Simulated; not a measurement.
# Decaying states in the gap of TlNO3, part 2 of 3

Wanted: the relaxed cell of TlNO3, its band edges and its decay constants. It is built by putting N for P, O for S in the TlPS3 structure of space group Immm, with the volume rescaled by atomic radii. The parent structure comes from the Materials Project.

unnamed code; LDA DFT, plane waves, PAW files (the session's first sound run).

So far. Step 2 (Cell and atoms at rest): The largest force component on a free atom ends at 0.0074 eV/Å.

The structure was built from a prototype and need not be the compound's stable phase.

### Step 3. Band edges

The energy window and the wavevectors of the next steps follow from the band edges, so these are searched first, off the mesh as well.

The input, input.yaml:

```yaml
crystal:
  lattice:
    - [-2.7735084692, 3.4855908255, 3.8379818548]
    - [2.7735084692, -3.4855908255, 3.8379818548]
    - [2.7735084692, 3.4855908255, -3.8379818548]
  atoms:
    - { symbol: Tl, position: [0.2532719761, 0.0, 0.2532719761] }
    - { symbol: Tl, position: [0.7467280239, 0.0, 0.7467280239] }
    - { symbol: "N", position: [0.3519822755, 0.3519822755, 0.0] }
    - { symbol: "N", position: [0.6480177245, 0.6480177245, 0.0] }
    - { symbol: O, position: [0.272465772, 1.0768894852, 0.8044237133] }
    - { symbol: O, position: [0.727534228, 0.5319579413, 0.8044237133] }
    - { symbol: O, position: [0.3422388478, 0.5, 0.8422388478] }
    - { symbol: O, position: [0.6577611522, 0.5, 0.1577611522] }
    - { symbol: O, position: [0.727534228, -0.0768894852, 0.1955762867] }
    - { symbol: O, position: [0.272465772, 0.4680420587, 0.1955762867] }
kpoints:
  mp_grid: { grid: [6, 6, 6] }
  band_path: { path: [VBM, CBM], npoints: 30 }
scf:
  occupations: { method: fixed }
hamiltonian:
  xc: lda
output:
  eigenvalues: true
  write_potential: true
  write_density: true
  volumetric_format: npy
```

Launch:

```
dft run input.yaml --threads 2 --pin off --max-ram 4096MiB --backend cpu --events-out ev --progress --plain --runs-dir out
```

Numbers of over 12 decimals in the logs are rounded to 6 here.

Output:

```text
[...]
Crystal: 10 atoms, lattice volume = 148.412 Å³
Basis set: ecut = 420 eV, 2919 PW (Γ)
Bands: 46, of which v1, the nominal top of the filled ones, is band 36 counted from 1 (35 counted from 0)
Symmetry: 8 space group operations
[...]
k-points: 46 of 216
[...]
SCF iter   1: F=—  HF=-26359.422824 eV  |F-HF|=—  |Δ(HF+E_count)|=         —  Δρ=1.27e-2  dr2=1.47e-1  ethr=1.77e-3  ⟨swp⟩=5.0  Hψ=7811  notcnv=0  defer=308
[...]
SCF iter   9: F=-26359.371081 eV  HF=-26359.371081 eV  |F-HF|=8.97e-9  |Δ(HF+E_count)|=   1.20e-7  Δρ=1.77e-6  dr2=9.33e-9  ethr=1.39e-10  ⟨swp⟩=9.7  Hψ=6493  notcnv=0
SCF 1 converged in 9 iterations: F = -26359.371081 eV  dr2 = 9.33e-9
[...]
NSCF: frozen V_eff on 46 k-points
[...]
SCF converged after 9 iterations
Free energy (F): -26359.371081 eV
[...]
Internal energy: -26359.371081 eV  (E = F + TS)
E sigma→0 (E₀):  -26359.371081 eV
Fermi energy:    3.965959 eV
[...]
--- Band table (eV; the first three rows and the last of 46) ---
  k-point 0: bands = [... 32 lower, 2.6990, 2.8935, 3.3846, 3.5613, 7.2321, 7.4401, 8.0278, 8.1024, ... 6 higher]
  k-point 1: bands = [... 32 lower, 2.7793, 2.8380, 3.4177, 3.5233, 7.2829, 7.7532, 8.1365, 8.2108, ... 6 higher]
  k-point 2: bands = [... 32 lower, 2.9328, 3.1041, 3.4387, 3.6030, 7.4037, 8.2291, 8.5871, 8.6403, ... 6 higher]
  k-point 45: bands = [... 32 lower, 3.2728, 3.4469, 3.4485, 3.7911, 6.9217, 7.2044, 8.7150, 8.9241, ... 6 higher]
```

Run time: 24 s. Hardware: 2 threads of Intel Xeon Platinum 8375C at 2.90GHz (Ice Lake), shared host; peak memory 0.57 GiB.

Numbers from this step:

* Fermi energy: 3.966 eV
* gap on the k-mesh: 2.742 eV
* gap on path: 2.741 eV, by band count; negative where bands overlap
* direct gap on path: 3.081 eV
* edge places on path: 0, 0.5788 1/A along the path

The electronic bands at the labelled points (eV, zero at the Fermi level (highest filled level under fixed occupations); v1 is the highest filled band, c1 the lowest empty one):

```csv
point,v4,v3,v2,v1,c1,c2,c3,c4
VBM,-0.67,-0.64,-0.31,0.00,3.14,4.12,4.34,4.36
halfway,-0.74,-0.66,-0.37,-0.19,2.93,3.97,4.37,4.54
CBM,-0.75,-0.65,-0.44,-0.34,2.74,3.68,4.43,4.84
```

The searched edges give 2.74 eV, as on the mesh.

### Step 4. Complex bands

This step: LDA DFT, plane waves, PAW files; complex bands by layer matching along the plane's normal (unnamed code).

The same crystal is laid in a cell whose first two vectors span the (001) plane (indices of the standard conventional cell, whose axes can be ordered otherwise than in the bulk input). At fixed energy and wavevector in the plane the solver finds all kz, real and complex. A few wavevectors are listed, (0, 0) and (-0.5, 0) in units of the plane's reciprocal vectors; the slowest state needn't be among them.

The input, input.yaml:

```yaml
crystal:
  lattice:
    - [5.547016938, 0.0, 0.0]
    - [0.0, 6.971181651, 0.0]
    - [2.773508469, 3.485590826, 3.837981855]
  atoms:
    - { symbol: Tl, position: [0.0, 0.2532719761, 0.0] }
    - { symbol: Tl, position: [0.0, 0.7467280239, 0.0] }
    - { symbol: "N", position: [0.6480177245, 0.6480177245, 0.703964551] }
    - { symbol: "N", position: [0.3519822755, 0.3519822755, 0.296035449] }
    - { symbol: O, position: [0.5319579413, 0.727534228, 0.544931544] }
    - { symbol: O, position: [0.0768894852, 0.272465772, 0.4550684561] }
    - { symbol: O, position: [0.5, 0.3422388478, 0.0] }
    - { symbol: O, position: [0.5, 0.6577611522, 0.0] }
    - { symbol: O, position: [0.4680420587, 0.272465772, 0.455068456] }
    - { symbol: O, position: [0.9231105148, 0.727534228, 0.5449315439] }
kpoints:
  mp_grid: { grid: [6, 6, 6] }
scf:
  occupations: { method: fixed }
hamiltonian:
  xc: lda
output:
  eigenvalues: true
  transmission:
    leads: [[0, 0]]
    kpoints: [[0.0, 0.0], [-0.5, 0.0]]
    e_range: [-1.0, 3.74]
    de: 0.08
```

Output:

```text
[...]
Crystal: 10 atoms, lattice volume = 148.412 Å³
Basis set: ecut = 420 eV, 2919 PW (Γ)
Bands: 46, of which v1, the nominal top of the filled ones, is band 36 counted from 1 (35 counted from 0)
Symmetry: 8 space group operations
[...]
k-points: 46 of 216
[...]
SCF iter   1: F=—  HF=-26359.422703 eV  |F-HF|=—  |Δ(HF+E_count)|=         —  Δρ=1.27e-2  dr2=1.47e-1  ethr=1.77e-3  ⟨swp⟩=5.0  Hψ=7778  notcnv=0  defer=304
[...]
SCF iter   9: F=-26359.371083 eV  HF=-26359.371083 eV  |F-HF|=9.30e-9  |Δ(HF+E_count)|=   1.21e-7  Δρ=1.75e-6  dr2=9.23e-9  ethr=1.39e-10  ⟨swp⟩=9.6  Hψ=6499  notcnv=0
SCF 1 converged in 9 iterations: F = -26359.371083 eV  dr2 = 9.23e-9
[...]
transmission: 7 of 14 steps passed
transmission: 14 of 14 steps passed
SCF converged after 9 iterations
Free energy (F): -26359.371083 eV
[...]
Internal energy: -26359.371083 eV  (E = F + TS)
E sigma→0 (E₀):  -26359.371083 eV
Fermi energy:    3.965959 eV
[...]
--- Band table (eV; the first three rows and the last of 46) ---
  k-point 0: bands = [... 32 lower, 2.6990, 2.8935, 3.3846, 3.5613, 7.2321, 7.4401, 8.0278, 8.1024, ... 6 higher]
  k-point 1: bands = [... 32 lower, 2.8720, 3.1541, 3.3719, 3.5772, 6.8926, 7.6786, 8.0222, 8.5781, ... 6 higher]
  k-point 2: bands = [... 32 lower, 3.2405, 3.3159, 3.5231, 3.6455, 6.7082, 7.6252, 8.4301, 8.7971, ... 6 higher]
  k-point 45: bands = [... 32 lower, 3.2151, 3.3253, 3.7525, 3.7616, 7.4054, 8.2466, 8.9237, 9.1683, ... 6 higher]
--- Transmission ---
  basis      : 337 plane waves across, 7 finite elements along
  points     : 2, as listed
  energies   : 60 from -1.000000 to 3.720000 eV about the Fermi level, 0.080000 eV apart; the leads are filled to 1.371097 eV, and channels, transmission and decay are at 1.400000 eV
  crystal 0  : N2O6Tl2, at the sites [0, 0], period 3.8380 Å: whole cells are its period
    offset         : up to 0.0000 Å between an atom of the period and one for which it stands
    channels       : 0.000000e0 a spin
    conductance    : none, the energies end too early or step too widely for 300 K: set another output.transmission.e_range or a lower de, or, where they end at an eighth of basis.ecutwfc, a higher one
    slowest decay  : 0.3837 /Å at (-0.5000, 0.0000)
```

Run time: 92 s. Hardware: 2 threads; peak memory 1.2 GiB; 2.4 min of CPU time.

Numbers from this step:

```
level to which the leads are filled                       : 1.371 eV from the Fermi level
decay constant at the filling level, zone centre          : 0.4401 Å⁻¹
decay constant at the filling level, slowest listed point : 0.3837 Å⁻¹
```

K parallel (0, 0); values up to 1.5 1/Å, a degenerate pair printed once or twice; energies at which all values exceed this have no row. Im kz of the slowest decaying states against energy, zero at the highest filled level on the SCF mesh:

```csv
energy (eV),decay 1 (Å⁻¹),decay 2 (Å⁻¹),decay 3 (Å⁻¹),decay 4 (Å⁻¹)
-1.00,0.144,0.287,0.406,0.464
-0.76,0.272,0.274,0.380,0.419
-0.52,0.319,0.392,0.405,0.619
-0.28,0.320,0.345,0.575,0.657
-0.04,0.268,0.395,0.469,0.649
0.20,0.425,0.434,0.546,0.622
0.44,0.444,0.516,0.598,0.607
0.68,0.455,0.560,0.599,0.637
0.92,0.457,0.585,0.593,0.666
1.16,0.452,0.586,0.601,0.652
1.40,0.440,0.578,0.611,0.625
1.56,0.428,0.571,0.607,0.616
1.80,0.403,0.558,0.579,0.622
2.04,0.369,0.542,0.550,0.625
2.28,0.318,0.520,0.522,0.627
2.52,0.235,0.492,0.499,0.627
2.76,0.467,0.470,0.627,0.760
3.00,0.0508,0.436,0.444,0.625
3.24,0.392,0.419,0.623,0.763
3.48,0.336,0.388,0.621,0.762
3.72,0.256,0.341,0.618,0.759
```

K parallel (-0.5, 0); values up to 1.5 1/Å, a degenerate pair printed once or twice; energies at which all values exceed this have no row. Table of Im kz of the slowest decaying states by energy, zero at the highest filled level on the SCF mesh:

```csv
energy (eV),decay 1 (Å⁻¹),decay 2 (Å⁻¹),decay 3 (Å⁻¹),decay 4 (Å⁻¹)
-1.0000,0.0889,0.192,0.362,0.446
-0.7600,0.102,0.290,0.472,0.915
-0.5200,0.353,0.385,0.934,0.974
-0.2800,0.0861,0.390,0.556,0.926
-0.0400,0.219,0.583,0.650,0.920
0.2800,0.294,0.319,0.721,0.744
0.5200,0.328,0.389,0.803,0.809
0.7600,0.352,0.438,0.772,0.841
1.0000,0.368,0.476,0.751,0.849
1.2400,0.379,0.509,0.734,0.853
1.4800,0.385,0.538,0.671,0.763
1.7200,0.388,0.564,0.603,0.795
1.9600,0.388,0.542,0.588,0.814
2.2800,0.390,0.452,0.619,0.830
2.5200,0.382,0.641,0.816,0.841
2.7600,0.332,0.664,0.798,0.848
3.0000,0.224,0.294,0.688,0.776
3.2400,0.284,0.715,0.748,0.860
3.4800,0.255,0.712,0.747,0.864
```

At the listed wavevectors the last open channel is at -0.04 eV and the next at +2.76 eV on the grid. At +1.40 eV, the grid energy nearest the filling level (the middle of the gap on the SCF mesh), the slowest state at the listed wavevectors decays with κ = 0.384 Å⁻¹, its amplitude falling by e over 2.6 Å. Through 1 nm of this crystal that state's transmission falls by exp(−2 × 0.384 Å⁻¹ × 10 Å) = 4.6e-4.

### Step 5. Decay over the two-dimensional zone

The listed points could miss the slowest state, so one energy near mid-gap is solved on a mesh of 8×8.

input.yaml: that of step 4 with these lines changed.

```diff
@@ -24,6 +24,2 @@
   eigenvalues: true
-  transmission:
-    leads: [[0, 0]]
-    kpoints: [[0.0, 0.0], [-0.5, 0.0]]
-    e_range: [-1.0, 3.74]
-    de: 0.08
+  transmission: { leads: [[0, 0]], kmesh: [8, 8], e_range: [1.37, 1.38], de: 0.05 }
```

Output:

```text
[...]
Crystal: 10 atoms, lattice volume = 148.412 Å³
Basis set: ecut = 420 eV, 2919 PW (Γ)
Bands: 46, of which v1, the nominal top of the filled ones, is band 36 counted from 1 (35 counted from 0)
Symmetry: 8 space group operations
[...]
k-points: 46 of 216
[...]
SCF iter   1: F=—  HF=-26359.422703 eV  |F-HF|=—  |Δ(HF+E_count)|=         —  Δρ=1.27e-2  dr2=1.47e-1  ethr=1.77e-3  ⟨swp⟩=5.0  Hψ=7778  notcnv=0  defer=304
[...]
SCF iter   9: F=-26359.371083 eV  HF=-26359.371083 eV  |F-HF|=9.30e-9  |Δ(HF+E_count)|=   1.21e-7  Δρ=1.75e-6  dr2=9.23e-9  ethr=1.39e-10  ⟨swp⟩=9.6  Hψ=6499  notcnv=0
SCF 1 converged in 9 iterations: F = -26359.371083 eV  dr2 = 9.23e-9
[...]
transmission: 20 of 125 steps passed
transmission: 40 of 125 steps passed
[...]
transmission: 125 of 125 steps passed
SCF converged after 9 iterations
Free energy (F): -26359.371083 eV
[...]
Internal energy: -26359.371083 eV  (E = F + TS)
E sigma→0 (E₀):  -26359.371083 eV
Fermi energy:    3.965959 eV
[...]
--- Band table (eV; the first three rows and the last of 46) ---
  k-point 0: bands = [... 32 lower, 2.6990, 2.8935, 3.3846, 3.5613, 7.2321, 7.4401, 8.0278, 8.1024, ... 6 higher]
  k-point 1: bands = [... 32 lower, 2.8720, 3.1541, 3.3719, 3.5772, 6.8926, 7.6786, 8.0222, 8.5781, ... 6 higher]
  k-point 2: bands = [... 32 lower, 3.2405, 3.3159, 3.5231, 3.6455, 6.7082, 7.6252, 8.4301, 8.7971, ... 6 higher]
  k-point 45: bands = [... 32 lower, 3.2151, 3.3253, 3.7525, 3.7616, 7.4054, 8.2466, 8.9237, 9.1683, ... 6 higher]
--- Transmission ---
  basis      : 337 plane waves across, 5 finite elements along
  points     : 25, standing for a mesh of 8 x 8
  energies   : 1 from 1.370000 to 1.370000 eV about the Fermi level; the leads are filled to 1.371097 eV, and channels, transmission and decay are at 1.370000 eV
  crystal 0  : N2O6Tl2, at the sites [0, 0], period 3.8380 Å: whole cells are its period
[...]
channels       : 0.000000e0 a spin
    conductance    : none, crystal 0 has no channel at the energies, or these end too early or step too widely for 300 K: set another output.transmission.e_range or a lower de, or, where they end at an eighth of basis.ecutwfc, a higher one
    slowest decay  : 0.3829 /Å at (0.5000, 0.0000)
```

Elapsed: 52 s, on 2 threads; peak memory 1.1 GiB; 1.7 min of CPU time.

This step gave:

* least decay constant on the mesh: 0.3829 Å⁻¹

Slowest decay constant (1/Å; 0 where a channel is open) over k1 and k2. At 1.3700 eV from the Fermi level.

Ten even steps from '_' (0.383) to '@' (0.471):
```
==++##%%@@%%##++
::--++##%%##++--
__..++######++..
__..++******++..
__..++######++..
::--++##%%##++--
==++##%%@@%%##++
++**%%@@@@@@%%**
```
Columns: k1 (b1) from -0.5 to 0.375; rows upwards: k2 (b2) from -0.5 to 0.375.

The least value on the mesh is 0.383 Å⁻¹ at +1.37 eV. At that energy the listed points give about 0.383 Å⁻¹ by interpolation, so the mesh holds no clearly slower state.

### Step 6. Band edges at another level, cutoff 1800 eV

This step: LDA DFT, plane waves, JTH PAW files (unnamed code).

The edges again with JTH files, at the same atoms. Against that run the cutoff is 1800 eV against 420.

The input, input.yaml:

```yaml
crystal:
  lattice:
    - [-2.7735084692, 3.4855908255, 3.8379818548]
    - [2.7735084692, -3.4855908255, 3.8379818548]
    - [2.7735084692, 3.4855908255, -3.8379818548]
  atoms:
    - { symbol: Tl, position: [0.2532719761, 0.0, 0.2532719761] }
    - { symbol: Tl, position: [0.7467280239, 0.0, 0.7467280239] }
    - { symbol: "N", position: [0.3519822755, 0.3519822755, 0.0] }
    - { symbol: "N", position: [0.6480177245, 0.6480177245, 0.0] }
    - { symbol: O, position: [0.272465772, 1.0768894852, 0.8044237133] }
    - { symbol: O, position: [0.727534228, 0.5319579413, 0.8044237133] }
    - { symbol: O, position: [0.3422388478, 0.5, 0.8422388478] }
    - { symbol: O, position: [0.6577611522, 0.5, 0.1577611522] }
    - { symbol: O, position: [0.727534228, -0.0768894852, 0.1955762867] }
    - { symbol: O, position: [0.272465772, 0.4680420587, 0.1955762867] }
kpoints:
  mp_grid: { grid: [6, 6, 6] }
  band_path: { path: [VBM, CBM], npoints: 30 }
scf:
  occupations: { method: fixed }
hamiltonian:
  xc: lda
  pseudopotentials: { kind: paw, source: jth }
output:
  eigenvalues: true
```

Output:

```text
Warning: <dir> the checks of this Tl dataset prove no rule for summing its radial tables, as where they were carried onto another mesh than they were made on, and Gregory's rule is taken, under which a leading mesh point left out moves its sums only by what lay on the interval it spanned. That does not make them correct, and they differ from Quantum ESPRESSO's on this file; a re-export a fraction of a mesh step off can move them. hamiltonian.pseudopotentials.radial_quadrature: simpson_from_first_knot sums it by `pw.x`'s rule; on a PAW file no value gives `pw.x`'s numbers. What more to know: hamiltonian.pseudopotentials.radial_quadrature, in the input reference
Warning: <dir> the checks of this N dataset prove no rule for summing its radial tables, as where they were carried onto another mesh than they were made on, and Gregory's rule is taken, under which a leading mesh point left out moves its sums only by what lay on the interval it spanned. That does not make them correct, and they differ from Quantum ESPRESSO's on this file; a re-export a fraction of a mesh step off can move them. hamiltonian.pseudopotentials.radial_quadrature: simpson_from_first_knot sums it by `pw.x`'s rule; on a PAW file no value gives `pw.x`'s numbers. What more to know: hamiltonian.pseudopotentials.radial_quadrature, in the input reference
Warning: <dir> the checks of this O dataset prove no rule for summing its radial tables, as where they were carried onto another mesh than they were made on, and Gregory's rule is taken, under which a leading mesh point left out moves its sums only by what lay on the interval it spanned. That does not make them correct, and they differ from Quantum ESPRESSO's on this file; a re-export a fraction of a mesh step off can move them. hamiltonian.pseudopotentials.radial_quadrature: simpson_from_first_knot sums it by `pw.x`'s rule; on a PAW file no value gives `pw.x`'s numbers. What more to know: hamiltonian.pseudopotentials.radial_quadrature, in the input reference
[...]
Crystal: 10 atoms, lattice volume = 148.412 Å³
Basis set: ecut = 1800 eV, 25745 PW (Γ)
Bands: 46, of which v1, the nominal top of the filled ones, is band 36 counted from 1 (35 counted from 0)
Symmetry: 8 space group operations
[...]
k-points: 46 of 216
[...]
SCF iter   1: F=—  HF=-26248.736760 eV  |F-HF|=—  |Δ(HF+E_count)|=         —  Δρ=1.13e-1  dr2=3.27e1  ethr=3.10e-3  ⟨swp⟩=5.3  Hψ=10788  notcnv=0  defer=333
[...]
SCF iter  11: F=-26237.690462 eV  HF=-26237.690462 eV  |F-HF|=1.54e-8  |Δ(HF+E_count)|=   2.54e-7  Δρ=3.68e-6  dr2=2.53e-8  ethr=1.39e-10  ⟨swp⟩=15.7  Hψ=12118  notcnv=0
SCF 1 converged in 11 iterations: F = -26237.690462 eV  dr2 = 2.53e-8
[...]
SCF converged after 11 iterations
Free energy (F): -26237.690462 eV
[...]
Internal energy: -26237.690462 eV  (E = F + TS)
E sigma→0 (E₀):  -26237.690462 eV
Fermi energy:    3.703677 eV
[...]
--- Band table (eV; the first three rows and the last of 46) ---
  k-point 0: bands = [... 32 lower, 2.4375, 2.6304, 3.1318, 3.3102, 6.9583, 7.1735, 7.7559, 7.8224, ... 6 higher]
  k-point 1: bands = [... 32 lower, 2.5149, 2.5743, 3.1649, 3.2721, 7.0089, 7.4869, 7.8566, 7.9394, ... 6 higher]
  k-point 2: bands = [... 32 lower, 2.6688, 2.8369, 3.1865, 3.3460, 7.1295, 7.9500, 8.3200, 8.3703, ... 6 higher]
  k-point 45: bands = [... 32 lower, 3.0176, 3.1727, 3.1952, 3.5233, 6.6681, 6.9367, 8.4361, 8.6683, ... 6 higher]
```

Wall time 3.3 min (2 threads); peak memory 2.4 GiB.

Numbers from this step:

```
free energy         : -26237.6905 eV
Fermi energy        : 3.704 eV
gap on the k-mesh   : 2.740 eV
gap on path         : 2.739 eV, by band count; negative where bands overlap
direct gap on path  : 3.093 eV
edge places on path : 0, 0.5771 1/A along the path
```

The electronic bands at the labelled points (eV, zero at the Fermi level (highest filled level under fixed occupations); v1 is the highest filled band, c1 the lowest empty one):

```csv
point,v4,v3,v2,v1,c1,c2,c3,c4
VBM,-0.66,-0.63,-0.32,0.00,3.14,4.12,4.32,4.36
halfway,-0.74,-0.66,-0.37,-0.20,2.93,3.98,4.35,4.54
CBM,-0.78,-0.64,-0.42,-0.35,2.74,3.69,4.40,4.84
```

The searched edges give 2.74 eV, against 2.74 eV on the mesh.

[end of part 2 of 3]

[Logs are printed without paths, hosts, clocks, repeated set-up lines and the standing remarks that a program may print on its own settings, such as how far it seeks lower states.]

[Hosts, paths, dates, database ids (printed as entryN), source tags and the programs' standing remarks are cut or masked in the printed files.]
